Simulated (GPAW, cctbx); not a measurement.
# ZnGe3Ir: deformation density and structure factors from DFT

Question: by how much does bonding change the X-ray structure factors of ZnGe3Ir, how firmly does DFT give the change, and what does a routine refinement make of it?

The cell comes from substitution in a known structure type and wasn't matched to any measured phase. All numbers below are calculated.

## 1. Find the equilibrium geometry

The density hangs on the geometry, so cell and atoms are relaxed first, with the symmetry held. The cutoff is set higher than for the density because stress converges slowly with plane waves.

Settings: GPAW 26.7.0, PBE, 570 eV, 5×5×5 k-points, Fermi–Dirac width 0.1 eV, BFGS to 0.03 eV/Å.

```text
cell
1.0
     4.004000000    0.000000000    0.000000000
     0.000000000    4.004000000    0.000000000
    -2.002000000   -2.002000000    4.515500000
Ir Ge Zn
1 3 1
Direct
0.645400000 0.645400000 0.290800000
0.406700000 0.406700000 0.813400000
0.259200000 0.759200000 0.518400000
0.759200000 0.259200000 0.518400000
0.003500000 0.003500000 0.007000000
```

```console
$ OMP_NUM_THREADS=1 mpirun -n 4 gpaw python run.py > gpaw.log
```

```text
BFGS:    0      -19.951309        5.744797
BFGS:    1      -21.008391        4.706008
BFGS:    2      -22.247994        3.035536
BFGS:    3      -22.920764        1.692157
...
BFGS:   20      -23.876024        0.124567
BFGS:   21      -23.876356        0.039735
BFGS:   22      -23.876461        0.003525
cell  4.0492 4.0492 6.3575  108.57 108.57 90.00
volume 93.067 A^3, largest force 0.001 eV/A, largest stress 0.03 GPa
```

The cell moved far, while the k-mesh and basis were chosen for the start, so the final shape may be somewhat biased.

After 22 steps the volume has changed by +28.6 % and the energy by -3.925 eV; the largest stress left is 0.03 GPa. It took 3.9 min on 4 cores of Intel(R) Xeon(R) Platinum 8488C (Sapphire Rapids) (shared host), peak memory 1.5 GiB.

Relaxed structure: I4mm (no. 107), a = 4.0492 Å, b = 4.0492 Å, c = 11.3526 Å, α = 90.00°, β = 90.00°, γ = 90.00°.

```
atom  mult.    x    y       z
 Ir1      2  1/2  1/2  0.1135
 Ge1      2    0    0  0.3980
 Ge2      4    0  1/2  0.2498
 Zn1      2    0    0  0.0627
```

## 2. The all-electron density

X-rays see the whole electron density, so the PAW density is rebuilt with its core regions. Subtracting spherical free atoms from the same code cancels the cores and leaves the deformation density Δρ, the part due to bonding.

Settings: PBE, 450 eV, 6×6×6 k-points, Fermi–Dirac width 0.1 eV; primitive cell of 5 atoms.

```console
$ OMP_NUM_THREADS=1 mpirun -n 4 gpaw python run.py > gpaw.log
```

```text
|iter:   1|       0s |  -24.727937 | +0.31 |       |
|iter:   2|       1s |  -24.416027 | -1.86 | -1.14 |
|iter:   3|       2s |  -23.866507 | -1.39 | -1.21 |
...
|iter:   9|       6s |  -23.814591c| -5.95 | -3.63 |
|iter:  10|       7s |  -23.814596c| -6.86 | -4.14c|
|iter:  11|       8s |  -23.814597c| -8.12c| -4.83c|
```

```text
gpts.py:43: UserWarning: Initial realspace grid (20,20,32) inconsistent with symmetries.
gpts.py:43: UserWarning: Initial realspace grid (20,20,32) inconsistent with symmetries.
gpts.py:43: UserWarning: Initial realspace grid (20,20,32) inconsistent with symmetries.
gpts.py:43: UserWarning: Initial realspace grid (20,20,32) inconsistent with symmetries.
gpts.py:70: UserWarning: Using symmetrized grid: (32,32,32).
gpts.py:70: UserWarning: Using symmetrized grid: (32,32,32).
gpts.py:70: UserWarning: Using symmetrized grid: (32,32,32).
gpts.py:70: UserWarning: Using symmetrized grid: (32,32,32).
grid (64, 64, 64)  electrons 203.000  moved by bonding 0.956 e
deformation density beyond 0.5 A of the nuclei: max 0.132, min -0.095 e/A^3
atom        x       y       z   Voronoi charge  moment
Ir1    0.6135  0.6135  0.2270     -0.238       0.00
Ge2    0.3980  0.3980  0.7961     -0.046       0.00
Ge3    0.7498  0.2498  0.4996      0.001       0.00
Ge4    0.2498  0.7498  0.4996      0.001       0.00
Zn5    0.0627  0.0627  0.1254      0.282       0.00
mean inner potential of superposed free atoms 20.267 V
total magnetic moment 0.000 muB
```

Deformation density in a plane through the shortest contact of the Ir atom at the origin, in 0.01 e/Å³ (clipped at ±99); x from -1.6 to 4.0 Å, y from 2.4 down to -2.4 Å:

```text
  .  -5  -3   1   1   0   0   0   0  -1   0   1   4   4  -2   .
  .   .  -7  -2   0   0   0   0   0  -1   0   1   3   2  -3   .
  .  -6  -2   2   1   0   0   0   0  -1   0   1   4   4  -2   .
 -3   2   7   7   3   0  -1   1   1   0  -1   1   5   7   3  -3
  1   5   7   5   7   1  -4   1   3   0  -4  -3   2   6   4   0
  1   2   0  -4   .  -2   0   4   8   2  -3   .  -5   0   1   0
  0   0   1   8   .   .  10   7  10   1   .   .  -4  -3   0  -1
  1   2   0  -4   .  -2  -1   4   8   2  -3   .  -5   0   1   0
  1   5   7   5   7   1  -4   1   3   0  -4  -3   2   6   4   0
 -3   2   7   7   3   0  -1   1   1   0  -1   1   5   7   3  -3
  .  -6  -2   2   1   0   0   0   0  -1   0   1   4   4  -2   .
  .   .  -7  -2   0   0   0   0   0  -1   0   1   3   2  -3   .
  .  -5  -3   1   1   0   0   0   0  -1   0   1   4   4  -2   .
```

Atoms in or within 0.15 Å of the plane: Ir (0.0, 0.0), Ge (2.5, 0.0), Ge (-1.6, 2.0), Ge (-1.6, -2.0) Å. Dots mark points within about 0.45 Å of a nucleus; large values next to them are atomic features.

Ir gains most (-0.24 e) and Zn loses most (+0.28 e), in averages over each element's sites, as electronegativity suggests. Such charges fall far short of formal ones, since overlapping free atoms already put density on their neighbours. Along the shortest contact from the Ir atom at the map's origin, Ir–Ge at 2.45 Å, Δρ is +0.10 e/Å³ at the midpoint; the highest value on the line, +0.13, lies at the edge of the range, 0.5 Å from Ir, and is an atomic rather than a bond feature: a bond charge, the mark of covalency. At the midpoints of other shortest contacts it is +0.07 (Ge–Ge, 2.63 Å), +0.03 (Ir–Zn, 2.92 Å) and 0.00 (Ge–Zn, 2.93 Å) e/Å³. Point values carry grid noise of about 0.01 e/Å³. The run needed 11 iterations, 17 s.

## 3. Structure factors

The Fourier components of Δρ, added to those of the free atoms, give the static X-ray structure factors; the Mott–Bethe relation turns them into the Fourier components V of the potential that fast electrons feel.

```text
static structure factors of the conventional cell: F in electrons, V (Mott-Bethe) in volts
   h  k  l      d  |F| table  |F| free   |F| DFT   change   |V| free  |V| DFT  change %
   0  0  2  5.6763   135.387   135.440   135.752    0.312     4.907    4.618     -5.9
   1  0  1  3.8139   109.345   109.340   110.057    0.717     3.559    3.303     -7.2
   1  1  0  2.8632   131.732   131.517   131.268   -0.248     3.731    3.781      1.3
   0  0  4  2.8382    89.468    89.274    89.633    0.359     2.237    2.171     -2.9
   1  0  3  2.7648   110.165   110.077   110.250    0.173     3.600    3.574     -0.7
   1  1  2  2.5564   205.867   205.656   205.501   -0.155     7.098    7.127      0.4
   2  0  0  2.0246   311.841   311.129   310.612   -0.517     9.576    9.628      0.5
   1  1  4  2.0157   259.408   258.925   258.420   -0.505     7.786    7.836      0.6
   1  0  5  1.9804   167.024   166.738   166.217   -0.521     4.590    4.639      1.1
   2  0  2  1.9069   110.991   110.776   110.447   -0.330     2.768    2.798      1.1
   0  0  6  1.8921   216.194   215.626   214.840   -0.786     6.553    6.627      1.1
   2  1  1  1.7883    92.897    92.967    92.861   -0.106     2.078    2.086      0.4
   2  0  4  1.6482    77.144    77.055    77.051   -0.003     1.585    1.583     -0.1
   2  1  3  1.6335    94.085    93.921    93.570   -0.350     2.345    2.368      1.0
```

The largest X-ray change is -0.79 e on 006, 0.4 % of |F|. For electrons V goes as (Z − F)/g², so a change of F counts against Z − F, which is small at low angle and wherever the atoms' terms cancel: |V| of 101 moves by -7.2 % (3.56 to 3.30 V) against +0.7 % in |F|. The last three rows still change by up to 0.35 e; the table stops while the angles are still low. The tabulated Hartree–Fock atoms differ from the free DFT atoms by up to 0.71 e, so the choice of reference atom matters too.

## 4. Which functional?

The same geometry is run with other functionals, to see whether the bonding signal is larger than the spread between approximations. Free atoms are LDA for LDA and PBE otherwise; meta-GGAs and hybrids keep PBE cores. Any other changed setting is in the row's label.

```
   run  ΔF 006 (e)  ΔF 101 (e)  ΔF 105 (e)  q(Ir) (e)  moved (e)  time
   PBE      -0.786      +0.717      -0.521     -0.238      0.956  17 s
   LDA      -0.769      +0.699      -0.521     -0.236      0.921  15 s
r2SCAN      -0.802      +0.788      -0.522     -0.263      1.037  35 s
```

At the base's settings ΔF(006) spans -0.802 to -0.769 e, a spread of 4 % of the PBE value; over the three listed reflections the spread is at most 12 %, so sign and size hold across the functionals. Times are from shared hosts.

## 5. What a spherical-atom refinement makes of it

Routine crystallography fits spherical atoms. To see the bias, intensities are simulated from tabulated atoms plus the DFT change ΔF, so that bonding alone can misfit (4216 reflections of the full sphere, merged to the counts below, to 0.45 Å, 1.5 % proportional noise plus counting noise, assumed isotropic U as listed, Δρ smeared by the mean U) and refined with cctbx over different ranges.

| range | data | R1 | GooF | U Ir1 (true 0.0046) | U Ge1 (true 0.0065) | U Ge2 (true 0.0065) | U Zn1 (true 0.0067) | largest shift (Å) | Δρ max, min (e/Å³) |
| --- | --- | --- | --- | --- | --- | --- | --- | --- | --- |
| all data | 687 | 0.0044 | 0.93 | 0.0046 | 0.0065 | 0.0065 | 0.0067 | 0.0001 | 0.33, -0.56 |
| low resolution, d > 0.84 | 131 | 0.0036 | 0.96 | 0.0046 | 0.0064 | 0.0064 | 0.0067 | 0.0008 | 0.13, -0.30 |
| high order, d < 0.75 | 507 | 0.0049 | 0.93 | 0.0046 | 0.0065 | 0.0065 | 0.0067 | 0.0001 | 0.29, -0.31 |
| occupancies free, d > 0.7 | 207 | 0.0038 | 0.94 | 0.0046 | 0.0065 | 0.0065 | 0.0068 | 0.0007 | 0.19, -0.28 |

With all data GooF is 0.93, so at this noise the bonding hardly shows; the top residual peak, near noise level, lies 1.44 Å from Ge and 1.44 Å from Ge, between them. No U is off by more than 3 s.u. at low resolution. With Ir1 held at 1 and the scale free, the other occupancies refine to Ge1 1.000(0.004), Ge2 1.000(0.002) and Zn1 1.000(0.004), within three s.u. of full.

## 6. Answer

Bonding moves 0.96 e in the primitive cell of ZnGe3Ir and changes the structure factors of the conventional cell in the table above by at most 0.79 e (006, 0.4 %), and among reflections above 2 % of the strongest by up to 0.7 % (101). The shortest bond, Ir–Ge, has Δρ = +0.10 e/Å³ at its midpoint, a covalent bond charge. At the base's settings ΔF(006) spans -0.802 to -0.769 e, a spread of 4 % of the PBE value; over the three listed reflections the spread is at most 12 %, so sign and size hold across the functionals. With all data GooF is 0.93, so at this noise the bonding hardly shows. Limits: static density, frozen cores, no spin–orbit coupling.

[Outputs are excerpts: Python notices, other lines and further rows are left out; steps that failed or that the build refused (PBEsol, TPSS) are not shown.]

[Logs are printed without paths, hosts, clocks, repeated set-up lines and the standing remarks that a program may print on its own settings, such as how far it seeks lower states.]
